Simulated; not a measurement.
## H2 molecule: relaxation for a chemical potential

Aim: the relaxed structure and energy per atom of H2 molecule, a reference for formation energies.

Program: an electronic-structure code. Level of theory: plane-wave PAW DFT, r2SCANh; relaxation of a reference phase for chemical potentials; PAW set soft_1. Results are calculated unless marked as measured.

### 1. Starting point

The cell holds 2 atoms: 2 H. Its edges and angles: a = 12.000 Å, b = 12.500 Å, c = 13.000 Å, α = 90.0°, β = 90.0°, γ = 90.0°. Vacuum lies along a, b and c.

### 2. Reference phase

The free atoms are relaxed at fixed cell.

The input, H.r2scanh/input.yaml:

```yaml
crystal:
  lattice:
    - [12.0, 0.0, 0.0]
    - [0.0, 12.5, 0.0]
    - [0.0, 0.0, 13.0]
  atoms:
    - { symbol: H, position: [0.45, 0.47, 0.4714686258] }
    - { symbol: H, position: [0.45, 0.47, 0.5285313742] }
basis:
  ecutwfc: 500
  xc_grid: 2
hamiltonian:
  xc: r2scanh
  pseudopotentials: { kind: paw, paw: { folder: soft_1 } }
kpoints:
  mp_grid: { grid: [1, 1, 1] }
scf:
  occupations: { method: fixed }
  max_iter: 150
output:
  forces: true
relax:
  f_tol: 0.01
  max_steps: 60
checkpoint:
  write: "../H.r2scanh.run"
  compress: false
  write_wavefunctions: false
  write_every: 100000
```

Launch:

```
$ dft run input.yaml --threads 8 --pin off --max-ram 13189MiB --backend cpu --events-out ev --progress --plain --runs-dir out
```

What it wrote:

```text
[... repeated set-up lines and file paths are left out, and long positions are rounded to six places ...]
Engine: dft, aarch64-unknown-linux-gnu
Pseudopotentials: kind: paw
Pseudopotential: H, paw, valence charge 1, recommended cutoff 500 eV (meta_gga), soft_1/H.paw
Functional definition: r2SCANh
  parameter a = 0.1
  parameter k0 = 0.174
  parameter k1 = 0.065
  parameter a1 = 4.9479
  exchange = (1 - a)*r2scan_x(k0 = k0, k1 = k1, a1 = a1) + a*exact_x
  correlation = r2scan_c
davidson cushion auto → on  (no smearing: the cushion is to keep the highest requested band from converging to the state above it; pin scf.eigensolver.cushion to override)
Crystal: 2 atoms, lattice volume = 1950.000 Å³
Basis set: ecut = 500 eV, 49521 PW (Γ), exchange–correlation on 180×192×192 points (8 copies of the dense FFT grid, shifted against one another)
Bands: 5, of which v1, the nominal top of the filled ones, is band 1 counted from 1 (0 counted from 0)
Symmetry: 8 space group operations
Space group: Pmmm (ITA 47), of the structure as read, at distance tolerance 1.2e-4 Å
k-points: 1
Non-local potential: H, projectors of the file, l = 0: 2, l = 1: 1
PAW form: soft (Blöchl's): semilocal exchange-correlation on the pseudo side does not see the compensation charge
PAW one-centre angular grid: H, 302 points (default); XC on 160 Gauss nodes
Initial density: superposition of atomic densities (neutral atoms: chi_scale 0, normalization atom)
Initial wavefunctions: pseudopotential atomic-orbital guess
Functional: x = r2scan, c = r2scan; τ floored in thin density (d = 2e-4 eV/Å³), warm-up for x = 0.9 r2scan + 0.1 exact, c = r2scan; τ floored in thin density (d = 2e-4 eV/Å³)
iter 1 solved again at ethr=7.37e-2 eV; its pass at ethr=1.00e-1 eV (dr2=1.47e0 eV) is discarded
SCF iter   1: F=—  HF=-32.444886 eV  |F-HF|=—  |Δ(HF+E_count)|=         —  Δρ=9.76e-3  dr2=1.48e0  dr2_τ=2.28e-2  ethr=7.37e-2  ⟨swp⟩=2.0  Hψ=32  notcnv=0
preconditioner: auto → none  [insulator: Δε(μ)=13.851 eV  Ē_g=14.714 eV  n_scr=18 (ndim 8)  ℏωp=1.2 eV  f_vac=0.915]
SCF iter   2: F=—  HF=-31.975231 eV  |F-HF|=—  |Δ(HF+E_count)|=   4.70e-1  Δρ=3.84e-3  dr2=2.35e-1  dr2_τ=9.02e-3  ethr=7.37e-2  ⟨swp⟩=2.0  Hψ=14  notcnv=0
iter 3 solved again at ethr=2.27e-5 eV; its pass at ethr=1.17e-2 eV (dr2=4.53e-4 eV) is discarded
SCF iter   3: F=—  HF=-31.890797 eV  |F-HF|=—  |Δ(HF+E_count)|=   8.44e-2  Δρ=2.14e-4  dr2=4.58e-4  dr2_τ=3.80e-5  ethr=2.27e-5  ⟨swp⟩=4.0  Hψ=40  notcnv=0  defer=4
SCF iter   4: F=—  HF=-31.890774 eV  |F-HF|=—  |Δ(HF+E_count)|=   2.29e-5  Δρ=1.54e-5  dr2=7.34e-6  dr2_τ=6.60e-8  ethr=2.27e-5  ⟨swp⟩=3.0  Hψ=18  notcnv=0  defer=4
SCF iter   5: F=—  HF=-31.890788 eV  |F-HF|=—  |Δ(HF+E_count)|=   1.37e-5  Δρ=5.39e-6  dr2=5.46e-7  dr2_τ=1.13e-8  ethr=3.67e-7  ⟨swp⟩=4.0  Hψ=23  notcnv=0  defer=4
SCF iter   6: F=-31.890788 eV  HF=-31.890788 eV  |F-HF|=3.88e-8  |Δ(HF+E_count)|=   2.49e-7  Δρ=1.12e-7  dr2=4.45e-10  dr2_τ=1.03e-11  ethr=2.73e-8  ⟨swp⟩=4.0  Hψ=23  notcnv=0  defer=4
SCF 1 converged in 6 iterations: F = -31.890788 eV  dr2 = 4.45e-10
  greatest PAW one-centre occupation: 0.376 electrons in one spin orbital (limit 2), on the H atom at site 1 (counted from 0), in its partial waves of l = 0
Initial density: handed on by an earlier stage of this run
Initial wavefunctions: those handed on with the density
Functional: x = 0.9 r2scan + 0.1 exact, c = r2scan; τ floored in thin density (d = 2e-4 eV/Å³)
Exchange kernel: α = 0.1000, full range, Wigner–Seitz truncation, v(0) = 5346.5315 eV·Å³, q-mesh 1×1×1, nearest image of the exchange supercell L = 12.00 Å, pair-density grid 90×90×96, without the augmentation charges, whose exchange is taken in its separable [...]
Frozen-core exchange: fock
iter 1 solved again at ethr=3.16e-9 eV; its pass at ethr=1.00e-1 eV (dr2=6.33e-8 eV) is discarded
SCF iter   1: F=—  HF=-31.882781 eV  |F-HF|=—  |Δ(HF+E_count)|=         —  Δρ=4.11e-5  dr2=1.34e-5  dr2_τ=7.32e-7  ethr=3.16e-9  ⟨swp⟩=20.0  Hψ=102  notcnv=4
eigensolver tolerance schedule calibrated: the retry pair's looser diagonalisation under-reported the residual by θ = 0.99 (0.13/decade); [...]
SCF iter   2: F=—  HF=-31.882792 eV  |F-HF|=—  |Δ(HF+E_count)|=   1.12e-5  Δρ=2.10e-5  dr2=4.42e-6  dr2_τ=3.17e-7  ethr=3.16e-9  ⟨swp⟩=4.0  Hψ=23  notcnv=0  defer=4
SCF iter   3: F=—  HF=-31.882787 eV  |F-HF|=—  |Δ(HF+E_count)|=   5.03e-6  Δρ=1.67e-7  dr2=1.72e-7  dr2_τ=2.41e-11  ethr=3.16e-9  ⟨swp⟩=4.0  Hψ=23  notcnv=0  defer=4
SCF iter   4: F=-31.882793 eV  HF=-31.882793 eV  |F-HF|=9.83e-9  |Δ(HF+E_count)|=   5.29e-6  Δρ=1.27e-6  dr2=1.99e-8  dr2_τ=3.53e-10  ethr=1.91e-11  ⟨swp⟩=6.0  Hψ=33  notcnv=0  defer=4
SCF 2 converged in 4 iterations: F = -31.882793 eV  dr2 = 1.99e-8
hybrid outer 1: dexx = +4.780e-6 eV, tail = 4.19e-8 eV
SCF iter   1: F=—  HF=-31.882792 eV  |F-HF|=—  |Δ(HF+E_count)|=         —  Δρ=1.29e-6  dr2=2.08e-8  dr2_τ=3.25e-10  ethr=1.05e-8  ⟨swp⟩=12.0  Hψ=46  notcnv=0
SCF iter   2: F=-31.882793 eV  HF=-31.882793 eV  |F-HF|=4.38e-8  |Δ(HF+E_count)|=   5.60e-8  Δρ=2.46e-7  dr2=3.80e-10  dr2_τ=1.08e-10  ethr=1.04e-9  ⟨swp⟩=3.0  Hψ=18  notcnv=0  defer=4
SCF 3 converged in 2 iterations: F = -31.882793 eV  dr2 = 3.80e-10
  Residual-converged pass: ⟨swp⟩=3.0  Hψ=11  notcnv=0  max |occ|·‖R‖ = 8.5e-7 eV (tolerance 8.9e-7 eV)  dr2=3.91e-10  dr2_τ=1.08e-10  dr2_onsite=4.36e-12  max |Δocc| = 0.0e0
hybrid outer 2: dexx = +9.996e-11 eV, tail = 9.84e-10 eV, Δε = 1.78e-4 eV (about 3.95e-4 eV left of the loop's levels), ΔF = 5.80e-5 eV/Å (tail 4.16e-4)
relax step   1: F+E_penalty+E_count = -31.88279250 eV  Δ(F+E_penalty+E_count) = +0.000e0 eV  max|allowed force component| = 4.820e-2 eV/Å  Δτ_max = 0.0000 Å  (12 SCF iters, accepted)
[... the SCF cycles and remarks between the steps are left out from here to the last step ...]
relax step   2: F+E_penalty+E_count = -31.88282420 eV  Δ(F+E_penalty+E_count) = -3.170e-5 eV  max|allowed force component| = 1.529e-3 eV/Å  Δτ_max = 0.0006 Å  (5 SCF iters, dr2 threshold 1.45e-7 eV, accepted)
iter 1 solved again at ethr=1.75e-11 eV; its pass at ethr=1.00e-1 eV (dr2=3.50e-10 eV) is discarded
SCF iter   1: F=—  HF=-31.882824 eV  |F-HF|=—  |Δ(HF+E_count)|=         —  Δρ=2.53e-7  dr2=5.29e-10  dr2_τ=3.28e-11  ethr=1.75e-11  ⟨swp⟩=20.0  Hψ=89  notcnv=3
SCF iter   2: F=-31.882824 eV  HF=-31.882824 eV  |F-HF|=4.19e-10  |Δ(HF+E_count)|=   3.37e-9  Δρ=1.24e-7  dr2=1.64e-10  dr2_τ=9.06e-12  ethr=1.75e-11  ⟨swp⟩=4.0  Hψ=23  notcnv=0  defer=4
SCF 6 converged in 2 iterations: F = -31.882824 eV  dr2 = 1.64e-10
hybrid outer 1: dexx = +1.997e-11 eV, tail = 2.52e-10 eV
SCF iter   1: F=—  HF=-31.882824 eV  |F-HF|=—  |Δ(HF+E_count)|=         —  Δρ=1.27e-7  dr2=1.21e-10  dr2_τ=9.49e-12  ethr=8.89e-10  ⟨swp⟩=8.0  Hψ=27  notcnv=0
SCF iter   2: F=-31.882824 eV  HF=-31.882824 eV  |F-HF|=1.52e-10  |Δ(HF+E_count)|=  3.38e-10  Δρ=6.29e-8  dr2=3.04e-11  dr2_τ=2.36e-12  ethr=6.07e-12  ⟨swp⟩=4.0  Hψ=23  notcnv=0  defer=4
SCF 7 converged in 2 iterations: F = -31.882824 eV  dr2 = 3.04e-11
  Residual-converged pass: ⟨swp⟩=2.0  Hψ=10  notcnv=0  max |occ|·‖R‖ = 2.3e-7 eV (tolerance 8.9e-7 eV)  dr2=3.02e-11  dr2_τ=2.34e-12  dr2_onsite=1.39e-13  max |Δocc| = 0.0e0
hybrid outer 2: dexx = +1.855e-13 eV, tail = 6.58e-11 eV, Δε = 2.43e-6 eV (about 6.48e-5 eV left of the loop's levels), ΔF = 5.68e-6 eV/Å (tail 5.96e-5)
relax step   3: F+E_penalty+E_count = -31.88282421 eV  Δ(F+E_penalty+E_count) = -5.955e-10 eV  max|allowed force component| = 1.684e-3 eV/Å  Δτ_max = 0.0000 Å  (4 SCF iters, accepted)
iter 1 solved again at ethr=1.51e-12 eV; its pass at ethr=1.00e-1 eV (dr2=3.02e-11 eV) is discarded
SCF iter   1: F=—  HF=-31.882824 eV  |F-HF|=—  |Δ(HF+E_count)|=         —  Δρ=6.27e-8  dr2=3.02e-11  dr2_τ=2.34e-12  ethr=1.51e-12  ⟨swp⟩=10.0  Hψ=50  notcnv=0
SCF iter   2: F=-31.882824 eV  HF=-31.882824 eV  |F-HF|=5.23e-11  |Δ(HF+E_count)|=  1.25e-10  Δρ=3.16e-8  dr2=7.96e-12  dr2_τ=5.94e-13  ethr=1.51e-12  ⟨swp⟩=4.0  Hψ=23  notcnv=0  defer=4
SCF 8 converged in 2 iterations: F = -31.882824 eV  dr2 = 7.96e-12
  Residual-converged pass: ⟨swp⟩=2.0  Hψ=10  notcnv=0  max |occ|·‖R‖ = 1.3e-7 eV (tolerance 8.9e-7 eV)  dr2=7.94e-12  dr2_τ=5.90e-13  dr2_onsite=3.52e-14  max |Δocc| = 0.0e0
hybrid outer 1: dexx = +9.024e-14 eV, tail = 1.72e-11 eV, ΔF = 5.84e-7 eV/Å
hybrid SCF converged: 1 outer / 2 inner (+0 warm-up), last move |dexx| = 9.02e-14 eV, tail = 1.72e-11 eV
Stability not checked: this state was not tested for a lower state beside it, because the functional holds exact exchange (a hybrid, or Hartree-Fock), whose exchange loop this test does not read (fock_operator; see scf.lower_state_search)
Free energy (F): -31.882824 eV
Harris-Foulkes:  -31.882824 eV  (|F-HF|=5.23e-11)
Internal energy: -31.882824 eV  (E = F + TS)
E sigma→0 (E₀):  -31.882824 eV
Fermi energy:    -11.391186 eV
--- Per-component energies (eV) ---
  E_band       = -22.782371
  E_kinetic    = 26.779146
  E_local      = -83.405505  (includes V_loc(G=0)·N_el)
  E_nonlocal   = 1.386227
  E_hartree    = 29.426441
  E_xc         = -15.973661
  E_vxc        = -22.534075  (∫ρ·V_xc dr)
  E_exx        = -1.796407  (= α·E_x^exact, valence–valence)
  E_paw        = -1.220762  (= ΣΔE_a)
  E_vpaw       = -1.617605  (= ΣTr[D̂ρ^β])
  E_aug_tail   = -0.000138  (compensation charges beyond the density's cutoff)
  E_vtau       = 1.349503  (kinetic-family band-sum trace: ∫τ·v_τ [+ j·A + Jᵃ·Aᵃ] dr)
  E_ewald      = 12.921833
  E_smearing   = -0.000000  (= −TS)
  E_closure    = -0.000000  (closes the sum)
  Σ components = -31.882824   (vs F -31.882824, Δ=3.55e-15)
--- Forces (eV/Å), atoms counted from 1 ---
  atom   1  H      0.00000000     0.00000000     0.00168360
  atom   2  H      0.00000000     0.00000000    -0.00168360
  max |Σ_I F_I| component: 4.93e-32 eV/Å
--- Band table (eV) ---
  k-point 0: bands = ["-11.3912", "0.0904", "0.9123"]
  guard bands above this table: 2 of the run's 5 bands. The solve was not asked for them (output.publish_guard_bands: true or output.eigenvalues: true publishes all)
--- Relaxed structure (3 steps of the walk, 3 accepted, 0 SCFs on fresh bases) ---
  F+E_penalty+E_count = -31.88282421 eV   max|allowed force component| = 1.684e-3 eV/Å
  atoms:
    - { symbol: H, position: [0.45, 0.470000, 0.471517] }
    - { symbol: H, position: [0.45, 0.470000, 0.528483] }
```

Elapsed: 13 s, on 8 threads of Arm Neoverse V1, shared host; peak memory 1.5 GiB; 67 s of CPU time.

No atom moved by 0.005 Å in the relaxation.

Numbers from this step:

```
energy per atom on the program's zero : -15.94 eV
```

### 3. What came out

```json
{"bond length": "0.741 Å"}
```

What this shows: The energy per atom is on the program's own zero and has a meaning only in differences between runs alike.

[Logs are printed without paths, hosts, clocks, repeated set-up lines and the standing remarks that a program may print on its own settings, such as how far it seeks lower states.]

[Elemental Th, Pa, Ac and Ra were run at their measured lattice, without relaxation.]

[Hosts, paths, dates, database ids (printed as entryN), source tags and the programs' standing remarks are cut or masked in the printed files.]
